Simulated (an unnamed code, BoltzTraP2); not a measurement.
**Band extrema and thermoelectric coefficients of Ag3TeF (invented, antiperovskite type)**

Aim: where do the bands of Ag3TeF (invented, antiperovskite type) have their extrema, how heavy are electrons and holes, and what Seebeck coefficient follows?

Program: the unnamed code. Level of theory: DFT PBEsol, scalar-relativistic, plane waves, PAW. Results are calculated unless marked as measured.

## Step 1: The structure

It takes space group Pm-3m (No. 221, cubic). The conventional cell has a = 6.720 Å, b = 6.720 Å, c = 6.720 Å, α = 90.00°, β = 90.00°, γ = 90.00°. Nearest to F lie 12 Ag at 4.75 Å. Nearest to Te lie 6 Ag at 3.36 Å. Ag has 2 Te at 3.36 Å nearest. Farther neighbours and most contacts between anions are not listed.

## Step 2: A first look on a coarse mesh

A coarse mesh with broad smearing shows cheaply whether there is a gap and how far the cell is from rest. The later settings follow from it.

input.yaml reads:

```yaml
crystal:
  lattice:
    - [6.72, 0.0, 0.0]
    - [0.0, 6.72, 0.0]
    - [0.0, 0.0, 6.72]
  atoms:
    - { symbol: F, position: [0.0, 0.0, 0.0] }
    - { symbol: Te, position: [0.5, 0.5, 0.5] }
    - { symbol: Ag, position: [0.5, 0.5, 0.0] }
    - { symbol: Ag, position: [0.5, 0.0, 0.5] }
    - { symbol: Ag, position: [0.0, 0.5, 0.5] }
kpoints:
  mp_grid: { grid: [4, 4, 4] }
hamiltonian:
  xc: pbesol
scf:
  occupations: { method: gaussian, width: 0.1 }
output:
  forces: true
  stress: true
  eigenvalues: true
```

The run is started by

```sh
$ dft run input.yaml --threads 4 --pin off --max-ram 9216MiB --backend cpu --events-out ev --progress --plain --runs-dir out
```

Numbers of over 12 decimals in the logs are rounded to 6 here.

Log:

```text
Engine: dft, x86_64-unknown-linux-gnu
Pseudopotentials: kind: paw
Pseudopotential: F, paw, valence charge 7, recommended cutoff 420 eV (normal), F.paw
Pseudopotential: Te, paw, valence charge 16, recommended cutoff 420 eV (normal), Te.paw
Pseudopotential: Ag, paw, valence charge 19, recommended cutoff 420 eV (normal), Ag.paw
Functional definition: PBEsol
  exchange = pbesol_x
  correlation = pbesol_c
Crystal: 5 atoms, lattice volume = 303.464 Å³
Basis set: ecut = 420 eV, 6031 PW (Γ), exchange–correlation on 90×90×90 points (8 copies of the dense FFT grid, shifted against one another)
Bands: 48, of which v1, the nominal top of the filled ones, is band 40 counted from 1 (39 counted from 0)
Symmetry: 48 space group operations
Space group: Pm-3m (ITA 221), of the structure as read, at distance tolerance 6.7e-5 Å
k-points: 10 of 64
Non-local potential: F, projectors of the file, l = 0: 2, l = 1: 2, l = 2: 1
Non-local potential: Te, projectors of the file, l = 0: 2, l = 1: 2, l = 2: 2, l = 3: 2
Non-local potential: Ag, projectors of the file, l = 0: 3, l = 1: 2, l = 2: 2, l = 3: 1
PAW form: soft (Blöchl's): semilocal exchange-correlation on the pseudo side does not see the compensation charge
PAW frozen core: F, regenerated for the run's functional, and the local potential with it (the file was generated under x = pbe(κ = 0.804, μ = 0.219515), c = pbe(β = 0.066725))
PAW frozen core: Te, regenerated for the run's functional, and the local potential with it (the file was generated under x = pbe(κ = 0.804, μ = 0.219515), c = pbe(β = 0.066725))
PAW frozen core: Ag, regenerated for the run's functional, and the local potential with it (the file was generated under x = pbe(κ = 0.804, μ = 0.219515), c = pbe(β = 0.066725))
PAW one-centre angular grid: F, 110 points (default); XC on 64 Gauss nodes
PAW one-centre angular grid: Te, 590 points (default); XC on 64 Gauss nodes
PAW one-centre angular grid: Ag, 590 points (default); XC on 64 Gauss nodes
Initial density: superposition of atomic densities (neutral atoms: chi_scale 0, normalization atom), corrected by the library's trained network
Initial wavefunctions: pseudopotential atomic-orbital guess
Functional: x = pbesol(κ = 0.804, μ = 0.123457), c = pbesol(β = 0.046)
SCF iter   1: F=—  HF=-30263.878104 eV  |F-HF|=—  |Δ(HF+E_count)|=         —  Δρ=3.97e-2  dr2=8.10e0  ethr=1.77e-3  ⟨swp⟩=7.8  Hψ=1801  notcnv=0  defer=1
preconditioner: auto → Resta (q_TF=auto, 2.185 Å⁻¹)  ε∞=5.6  [insulator: Δε(μ)=0.708 eV  Ē_g=6.557 eV  σ=0.100 eV  W_gap=1.00  n_scr=56 (ndim 8)  ℏωp=14.1 eV  f_vac=0.456  D(μ)=0.00/eV (n_scr^D=0)  ε∞_Penn≈5.6]
SCF iter   2: F=—  HF=-30261.385007 eV  |F-HF|=—  |Δ(HF+E_count)|=    2.49e0  Δρ=1.68e-2  dr2=2.06e0  ethr=1.77e-3  ⟨swp⟩=3.4  Hψ=924  notcnv=0  defer=24
SCF iter   3: F=—  HF=-30260.748114 eV  |F-HF|=—  |Δ(HF+E_count)|=   6.37e-1  Δρ=8.20e-3  dr2=8.05e-1  ethr=1.77e-3  ⟨swp⟩=2.2  Hψ=615  notcnv=0  defer=17
automatic band count: iteration 3 solves 46 bands in place of 48: the levels show a gap, and the empty bands left out lie too high to hold charge; the band table lists the bands solved (type scf.n_extra_bands for more)
SCF iter   4: F=—  HF=-30260.996989 eV  |F-HF|=—  |Δ(HF+E_count)|=   2.49e-1  Δρ=5.44e-2  dr2=1.51e1  ethr=1.01e-3  ⟨swp⟩=3.0  Hψ=839  notcnv=0  defer=16  recentre
SCF iter   5: F=—  HF=-30261.848755 eV  |F-HF|=—  |Δ(HF+E_count)|=   8.52e-1  Δρ=2.76e-2  dr2=3.90e0  ethr=1.01e-3  ⟨swp⟩=6.3  Hψ=1267  notcnv=0  defer=10
automatic band count: iteration 5 solves 48 bands in place of 46: the levels no longer show a gap clear of their residuals, so the SCF keeps every band
SCF iter   6: F=—  HF=-30261.385539 eV  |F-HF|=—  |Δ(HF+E_count)|=   4.63e-1  Δρ=2.32e-2  dr2=2.85e0  ethr=1.01e-3  ⟨swp⟩=2.0  Hψ=634  notcnv=0  defer=18
SCF iter   7: F=—  HF=-30260.691985 eV  |F-HF|=—  |Δ(HF+E_count)|=   6.94e-1  Δρ=1.35e-2  dr2=1.01e0  ethr=1.01e-3  ⟨swp⟩=2.3  Hψ=648  notcnv=0  defer=26
SCF iter   8: F=—  HF=-30260.607523 eV  |F-HF|=—  |Δ(HF+E_count)|=   8.45e-2  Δρ=9.91e-3  dr2=5.33e-1  ethr=1.01e-3  ⟨swp⟩=1.0  Hψ=560  notcnv=0  defer=26
SCF iter   9: F=—  HF=-30260.615751 eV  |F-HF|=—  |Δ(HF+E_count)|=   8.23e-3  Δρ=1.08e-2  dr2=6.06e-1  ethr=6.66e-4  ⟨swp⟩=1.0  Hψ=454  notcnv=0  defer=26
SCF iter  10: F=—  HF=-30260.563656 eV  |F-HF|=—  |Δ(HF+E_count)|=   5.21e-2  Δρ=5.89e-3  dr2=1.74e-1  ethr=6.66e-4  ⟨swp⟩=2.0  Hψ=486  notcnv=0  defer=26
SCF iter  11: F=—  HF=-30260.565881 eV  |F-HF|=—  |Δ(HF+E_count)|=   2.23e-3  Δρ=5.34e-3  dr2=1.49e-1  ethr=2.17e-4  ⟨swp⟩=2.0  Hψ=596  notcnv=0  defer=19
SCF iter  12: F=—  HF=-30260.558326 eV  |F-HF|=—  |Δ(HF+E_count)|=   7.56e-3  Δρ=2.76e-3  dr2=4.02e-2  ethr=1.86e-4  ⟨swp⟩=1.0  Hψ=461  notcnv=0  defer=19
SCF iter  13: F=—  HF=-30260.555870 eV  |F-HF|=—  |Δ(HF+E_count)|=   2.46e-3  Δρ=2.94e-5  dr2=4.96e-6  ethr=5.02e-5  ⟨swp⟩=1.0  Hψ=461  notcnv=0  defer=19
SCF iter  14: F=—  HF=-30260.556252 eV  |F-HF|=—  |Δ(HF+E_count)|=   3.82e-4  Δρ=1.02e-3  dr2=5.23e-3  ethr=6.20e-9  ⟨swp⟩=3.0  Hψ=768  notcnv=0  defer=19
SCF iter  15: F=—  HF=-30260.555984 eV  |F-HF|=—  |Δ(HF+E_count)|=   2.68e-4  Δρ=2.80e-4  dr2=3.90e-4  ethr=6.20e-9  ⟨swp⟩=3.0  Hψ=773  notcnv=0  defer=19
SCF iter  16: F=—  HF=-30260.555965 eV  |F-HF|=—  |Δ(HF+E_count)|=   1.87e-5  Δρ=6.53e-6  dr2=2.07e-7  ethr=6.20e-9  ⟨swp⟩=2.0  Hψ=694  notcnv=0  defer=19
SCF iter  17: F=—  HF=-30260.555966 eV  |F-HF|=—  |Δ(HF+E_count)|=   7.69e-7  Δρ=6.87e-6  dr2=2.34e-7  ethr=1.25e-10  ⟨swp⟩=11.6  Hψ=2070  notcnv=0
SCF iter  18: F=-30260.555966 eV  HF=-30260.555966 eV  |F-HF|=6.16e-9  |Δ(HF+E_count)|=   2.57e-7  Δρ=2.44e-6  dr2=2.78e-8  ethr=1.25e-10  ⟨swp⟩=3.8  Hψ=1629  notcnv=0
SCF 1 converged in 18 iterations: F = -30260.555966 eV  dr2 = 2.78e-8
  greatest PAW one-centre occupation: 1.001 electrons in one spin orbital (limit 2), on the Ag atom at site 4 (counted from 0), in its partial waves of l = 0
SCF converged after 18 iterations
Free energy (F): -30260.555966 eV
Harris-Foulkes:  -30260.555966 eV  (|F-HF|=6.16e-9)
Internal energy: -30260.536576 eV  (E = F + TS)
E sigma→0 (E₀):  -30260.546271 eV
Entropy (-TS):   -0.019390 eV (-3.878 meV/atom)
Fermi energy:    0.173231 eV
--- Per-component energies (eV) ---
  E_band       = -2042.172272
  E_kinetic    = 1959.252315
  E_local      = -16093.788376  (includes V_loc(G=0)·N_el)
  E_nonlocal   = 26.762057
  E_hartree    = 7324.887496
  E_xc         = -735.800680
  E_vxc        = -884.981143  (∫ρ·V_xc dr)
  E_paw        = -16294.063974  (= ΣΔE_a)
  E_vpaw       = -1699.193644  (= ΣTr[D̂ρ^β])
  E_aug_tail   = 0.002726  (compensation charges beyond the density's cutoff)
  E_ewald      = -6449.173616
  E_core_change = 1.385475  (= ΣΔE_core)
  E_smearing   = -0.019390  (= −TS)
  E_closure    = -0.000000  (closes the sum)
  Σ components = -30260.555966   (vs F -30260.555966, Δ=0.00e0)
--- Forces (eV/Å), atoms counted from 1 ---
  atom   1  F     -0.00000000     0.00000000     0.00000000
  atom   2  Te     0.00000000    -0.00000000     0.00000000
  atom   3  Ag     0.00000000    -0.00000000    -0.00000000
  atom   4  Ag     0.00000000    -0.00000000     0.00000000
  atom   5  Ag     0.00000000    -0.00000000    -0.00000000
  max |Σ_I F_I| component: 3.19e-28 eV/Å
--- Stress (GPa, compression-positive) ---
       -4.076318      -0.000000       0.000000
        0.000000      -4.076318       0.000000
        0.000000       0.000000      -4.076318
  P = ⅓ Tr σ = -4.0763 GPa (-40.763 kbar)
--- Band table (eV; the first three rows and the last of 10) ---
  k-point 0: bands = [... 36 lower, -1.4550, -0.1649, 0.0252, 0.0252, 0.0252, 0.7402, 0.7402, 5.0109, ... 4 higher]
  k-point 1: bands = [... 36 lower, -1.3976, -0.1146, 0.0255, 0.0255, 0.2167, 0.7608, 1.4010, 4.6966, ... 4 higher]
  k-point 2: bands = [... 36 lower, -1.3404, -0.1500, 0.0255, 0.0255, 0.3305, 0.7821, 2.4305, 4.5665, ... 4 higher]
  k-point 9: bands = [... 36 lower, -1.4846, 0.0063, 0.0063, 0.0063, 2.5858, 2.5858, 2.5858, 3.2546, ... 4 higher]
```

The job ended after 1.5 s (4 threads of AMD EPYC 9R45, shared host; peak memory 0.75 GiB).

Numbers from this step:

```yaml
free_energy: -30260.5560 eV
energy_at_zero_smearing: -30260.5463 eV
smearing_term_ts: 0.01939 eV
pressure: -4.076 GPa
energy_per_atom: -6052.1093 eV
volume_per_atom: 60.69 Å³
gap_on_the_ground_state_mesh: 0 eV
```

The cell starts stretched (-4.1 GPa), and the mesh shows no gap.

## Step 3: Relaxing the structure, smearing width 0.1 eV

Gaps and masses hang on the geometry, which is therefore relaxed at this level first.

Changes to input.yaml since step 2:

```diff
@@ -12,3 +12,3 @@
 kpoints:
-  mp_grid: { grid: [4, 4, 4] }
+  mp_grid: { grid: [6, 6, 6] }
 hamiltonian:
@@ -21 +21,6 @@
   eigenvalues: true
+relax:
+  adjacent_minimum: "off"
+  f_tol: 0.005
+  max_steps: 80
+  cell: { stress_tol: 0.05 }
```

Log:

```text
[...]
Crystal: 5 atoms, lattice volume = 303.464 Å³
Basis set: ecut = 420 eV, 6031 PW (Γ), exchange–correlation on 90×90×90 points (8 copies of the dense FFT grid, shifted against one another)
Bands: 48, of which v1, the nominal top of the filled ones, is band 40 counted from 1 (39 counted from 0)
Symmetry: 48 space group operations
[...]
k-points: 20 of 216
[...]
SCF iter   1: F=—  HF=-30263.886832 eV  |F-HF|=—  |Δ(HF+E_count)|=         —  Δρ=3.97e-2  dr2=8.13e0  ethr=1.77e-3  ⟨swp⟩=7.3  Hψ=3541  notcnv=0  defer=5
[...]
SCF iter  18: F=-30260.548904 eV  HF=-30260.548904 eV  |F-HF|=4.80e-9  |Δ(HF+E_count)|=   2.24e-7  Δρ=2.79e-6  dr2=5.56e-8  ethr=1.25e-10  ⟨swp⟩=10.8  Hψ=4804  notcnv=0
SCF 1 converged in 18 iterations: F = -30260.548904 eV  dr2 = 5.56e-8
[...]
relax step   1: F+E_penalty+E_count = -30260.54890395 eV  Δ(F+E_penalty+E_count) = +0.000e0 eV  max|allowed force component| = 1.198e-28 eV/Å  Δτ_max = 0.0000 Å  P = -4.074 GPa  Ω = 303.464 Å³  (18 SCF iters, dr2 threshold 1.00e-7 eV, accepted)
Crystal: 5 atoms, lattice volume = 261.211 Å³
Basis set: ecut = 420 eV, 5137 PW (Γ), exchange–correlation on 90×90×90 points (8 copies of the dense FFT grid, shifted against one another)
[...]
SCF iter   1: F=—  HF=-30262.187160 eV  |F-HF|=—  |Δ(HF+E_count)|=         —  Δρ=5.59e-2  dr2=1.32e1  ethr=3.10e-3  ⟨swp⟩=8.5  Hψ=4159  notcnv=0  defer=1
[...]
SCF iter  10: F=-30261.727609 eV  HF=-30261.727609 eV  |F-HF|=3.27e-8  |Δ(HF+E_count)|=   3.59e-7  Δρ=2.92e-6  dr2=3.63e-8  ethr=6.25e-10  ⟨swp⟩=9.7  Hψ=4031  notcnv=0
SCF 2 converged in 10 iterations: F = -30261.727609 eV  dr2 = 3.63e-8
relax step   2: F+E_penalty+E_count = -30261.72760929 eV  Δ(F+E_penalty+E_count) = -1.179e0 eV  max|allowed force component| = 2.248e-29 eV/Å  Δτ_max = 0.0000 Å  P = -4.763 GPa  Ω = 261.211 Å³  energy of the carried Pulay correction = +1.577e-2 eV  (10 SCF iters, dr2 threshold 5.00e-7 eV, accepted)
Crystal: 5 atoms, lattice volume = 223.074 Å³
Basis set: ecut = 420 eV, 4385 PW (Γ), exchange–correlation on 90×90×90 points (8 copies of the dense FFT grid, shifted against one another)
SCF iter   1: F=—  HF=-30263.307457 eV  |F-HF|=—  |Δ(HF+E_count)|=         —  Δρ=4.72e-2  dr2=7.56e0  ethr=3.10e-3  ⟨swp⟩=7.8  Hψ=4100  notcnv=0  defer=1
[...]
SCF iter   9: F=-30262.953664 eV  HF=-30262.953665 eV  |F-HF|=3.71e-7  |Δ(HF+E_count)|=   1.10e-7  Δρ=1.05e-5  dr2=3.87e-7  ethr=6.25e-10  ⟨swp⟩=9.8  Hψ=3816  notcnv=0
SCF 3 converged in 9 iterations: F = -30262.953664 eV  dr2 = 3.87e-7
relax step   3: F+E_penalty+E_count = -30262.95366435 eV  Δ(F+E_penalty+E_count) = -1.226e0 eV  max|allowed force component| = 1.430e-28 eV/Å  Δτ_max = 0.0000 Å  P = -5.377 GPa  Ω = 223.074 Å³  energy of the carried Pulay correction = +3.218e-2 eV  (9 SCF iters, dr2 threshold 5.00e-7 eV, accepted)
[... from here on, the SCF cycles and remarks between the steps are left out ...]
relax step   4: F+E_penalty+E_count = -30264.14528457 eV  Δ(F+E_penalty+E_count) = -1.192e0 eV  max|allowed force component| = 1.026e-28 eV/Å  Δτ_max = 0.0000 Å  P = -5.477 GPa  Ω = 188.843 Å³  energy of the carried Pulay correction = +4.908e-2 eV  (9 SCF iters, dr2 threshold 5.00e-7 eV, accepted)
relax step   5: F+E_penalty+E_count = -30265.10323174 eV  Δ(F+E_penalty+E_count) = -9.579e-1 eV  max|allowed force component| = 3.923e-29 eV/Å  Δτ_max = 0.0000 Å  P = -3.928 GPa  Ω = 158.305 Å³  energy of the carried Pulay correction = +6.621e-2 eV  (10 SCF iters, dr2 threshold 5.00e-7 eV, accepted)
relax step   6: F+E_penalty+E_count = -30265.38483557 eV  Δ(F+E_penalty+E_count) = -2.816e-1 eV  max|allowed force component| = 1.259e-29 eV/Å  Δτ_max = 0.0000 Å  P = +2.023 GPa  Ω = 131.251 Å³  energy of the carried Pulay correction = +8.325e-2 eV  (8 SCF iters, dr2 threshold 5.00e-7 eV, accepted)
relax step   7: F+E_penalty+E_count = -30265.41165599 eV  Δ(F+E_penalty+E_count) = -2.682e-2 eV  max|allowed force component| = 1.920e-29 eV/Å  Δτ_max = 0.0000 Å  P = -0.590 GPa  Ω = 139.345 Å³  energy of the carried Pulay correction = +7.796e-2 eV  (8 SCF iters, dr2 threshold 5.00e-7 eV, accepted)
relax step   8: F+E_penalty+E_count = -30265.41685666 eV  Δ(F+E_penalty+E_count) = -5.201e-3 eV  max|allowed force component| = 3.478e-29 eV/Å  Δτ_max = 0.0000 Å  P = -0.041 GPa  Ω = 137.375 Å³  energy of the carried Pulay correction = +7.924e-2 eV  (6 SCF iters, dr2 threshold 5.00e-7 eV, accepted)
relax step   9: F+E_penalty+E_count = -30265.40468747 eV  Δ(F+E_penalty+E_count) = +1.217e-2 eV  max|allowed force component| = 1.482e-29 eV/Å  Δτ_max = 0.0000 Å  P = -0.146 GPa  Ω = 137.375 Å³  stress off target by 1.46e-1 GPa  SCF on the basis re-selected at this cell (its energy is not comparable with the rows above)  (8 SCF iters)
relax step  10: F+E_penalty+E_count = -30265.40526408 eV  Δ(F+E_penalty+E_count) = -5.766e-4 eV  max|allowed force component| = 1.069e-28 eV/Å  Δτ_max = 0.0000 Å  P = -0.002 GPa  Ω = 136.898 Å³  energy of the carried Pulay correction = +3.566e-4 eV  (6 SCF iters, dr2 threshold 5.30e-8 eV, accepted)
[...]
SCF iter   1: F=—  HF=-30265.405012 eV  |F-HF|=—  |Δ(HF+E_count)|=         —  Δρ=1.24e-5  dr2=3.51e-8  ethr=4.29e-7  ⟨swp⟩=3.5  Hψ=6290  notcnv=0
eigensolver tolerance schedule: the retry pair's looser diagonalisation over-reported the residual by 9783.41 of it (diagonalisation noise at an unbounded share of the residual, at the tolerance the schedule requests for it); recorded, not acted on — ethr = c·dr2/N_el stays at c = 1.0e-1
[...]
SCF iter   2: F=—  HF=-30265.404977 eV  |F-HF|=—  |Δ(HF+E_count)|=   3.50e-5  Δρ=5.67e-6  dr2=1.00e-8  ethr=4.39e-11  ⟨swp⟩=3.6  Hψ=2307  notcnv=0
[...]
SCF iter   7: F=-30265.404977 eV  HF=-30265.404977 eV  |F-HF|=3.27e-11  |Δ(HF+E_count)|=  7.28e-12  Δρ=1.63e-7  dr2=3.56e-11  ethr=1.00e-12  ⟨swp⟩=4.1  Hψ=2663  notcnv=0
SCF 11 converged in 7 iterations: F = -30265.404977 eV  dr2 = 3.56e-11
relax step  11: F+E_penalty+E_count = -30265.40497737 eV  Δ(F+E_penalty+E_count) = +2.867e-4 eV  max|allowed force component| = 1.651e-28 eV/Å  Δτ_max = 0.0000 Å  P = -0.005 GPa  Ω = 136.898 Å³  stress off target by 4.99e-3 GPa  SCF on the basis re-selected at this cell (its energy is not comparable with the rows above)  (7 SCF iters)
[...]
SCF converged after 7 iterations
Free energy (F): -30265.404977 eV
[...]
Internal energy: -30265.404977 eV  (E = F + TS)
E sigma→0 (E₀):  -30265.404977 eV
Fermi energy:    6.933624 eV
[...]
--- Stress (GPa, compression-positive) ---
       -0.004991       0.000000      -0.000000
        0.000000      -0.004991       0.000000
       -0.000000       0.000000      -0.004991
  P = ⅓ Tr σ = -0.0050 GPa (-0.050 kbar)
--- Band table (eV; the first three rows and the last of 20) ---
  k-point 0: bands = [... 36 lower, 3.3384, 5.9791, 5.9791, 5.9791, 7.6688, 8.3465, 8.3465, 13.1981, ... 4 higher]
  k-point 1: bands = [... 36 lower, 3.7202, 5.9209, 5.9852, 5.9852, 7.9403, 8.3889, 8.9309, 12.8546, ... 4 higher]
  k-point 2: bands = [... 36 lower, 4.2167, 5.8250, 5.9910, 5.9910, 8.0692, 8.4846, 10.6898, 12.1004, ... 4 higher]
  k-point 19: bands = [... 36 lower, 5.2822, 5.7061, 5.7061, 5.7061, 9.0780, 9.0780, 9.0780, 13.6140, ... 4 higher]
--- Relaxed structure (9 steps of the walk, 9 accepted, 2 SCFs on fresh bases) ---
  F+E_penalty+E_count = -30265.40497737 eV   max|allowed force component| = 1.651e-28 eV/Å   (the final SCF, on the basis selected at the relaxed cell)
  cell:  # Å, volume = 136.8978 Å³
    - [5.153855, 0, 0]
    - [0, 5.153855, 0]
    - [0, 0, 5.153855]
  atoms:
    - { symbol: F, position: [0, 0, 0] }
    - { symbol: Te, position: [0.500000, 0.500000, 0.500000] }
    - { symbol: Ag, position: [0.500000, 0.500000, 0] }
    - { symbol: Ag, position: [0.500000, 0, 0.500000] }
    - { symbol: Ag, position: [0, 0.500000, 0.500000] }
```

Run time: 14 s. Hardware: 4 threads; peak memory 0.88 GiB.

Step by step:

```
step  energy less that of the first step (eV)  largest force component (eV/Å)  pressure (GPa)  volume (Å³)
   1                                   0.0000                          0.0000           -4.07       303.46
   2                                  -1.1787                          0.0000           -4.76       261.21
   3                                  -2.4048                          0.0000           -5.38       223.07
   4                                  -3.5964                          0.0000           -5.48       188.84
   5                                  -4.5543                          0.0000           -3.93       158.31
   6                                  -4.8359                          0.0000            2.02       131.25
   7                                  -4.8628                          0.0000           -0.59       139.35
   8                                  -4.8680                          0.0000           -0.04       137.37
  9*                                  -4.8558                          0.0000           -0.15       137.37
  10                                  -4.8564                          0.0000            0.00       136.90
 11*                                  -4.8561                          0.0000            0.00       136.90
```

Relaxation steps marked * repeat the geometry before them on a plane-wave basis chosen anew for their cell, so energy and pressure can jump there.

The run keeps the 48 symmetry operations that it works with, so distortions that break them were not tested.

```
     cell as run  before  after   change
           a (Å)   6.720  5.154  -23.3 %
           b (Å)   6.720  5.154  -23.3 %
           c (Å)   6.720  5.154  -23.3 %
volume (Å³/atom)   60.69  27.38  -54.9 %
```

Final coordinates:

```xyz
5
Lattice="5.1539 0.0000 0.0000 0.0000 5.1539 0.0000 0.0000 0.0000 5.1539" Properties=species:S:1:pos:R:3 pbc="T T T"
F     0.0000    0.0000    0.0000
Te    2.5769    2.5769    2.5769
Ag    2.5769    2.5769    0.0000
Ag    2.5769    0.0000    2.5769
Ag    0.0000    2.5769    2.5769
```

Numbers from this step:

| Quantity | Value |
| --- | --- |
| free energy | -30265.4050 eV |
| pressure | -0.004991 GPa |
| energy per atom | -6053.0810 eV |
| volume per atom | 27.38 Å³ |
| VBM k | 0, -0.5, -0.5 |
| CBM k | 0, 0, 0 |
| gap on the ground-state mesh | 1.482 eV |
| direct gap on the ground-state mesh | 1.690 eV |

The relaxation ends with a pressure of 0.00 GPa.

[end of part 1 of 4]

[Launcher and loader lines and one remark on files are left out of these logs.]

[Logs are printed without paths, hosts, clocks, repeated set-up lines and the standing remarks that a program may print on its own settings, such as how far it seeks lower states.]

[Hosts, paths, dates, database ids (printed as entryN), source tags and the programs' standing remarks are cut or masked in the printed files.]
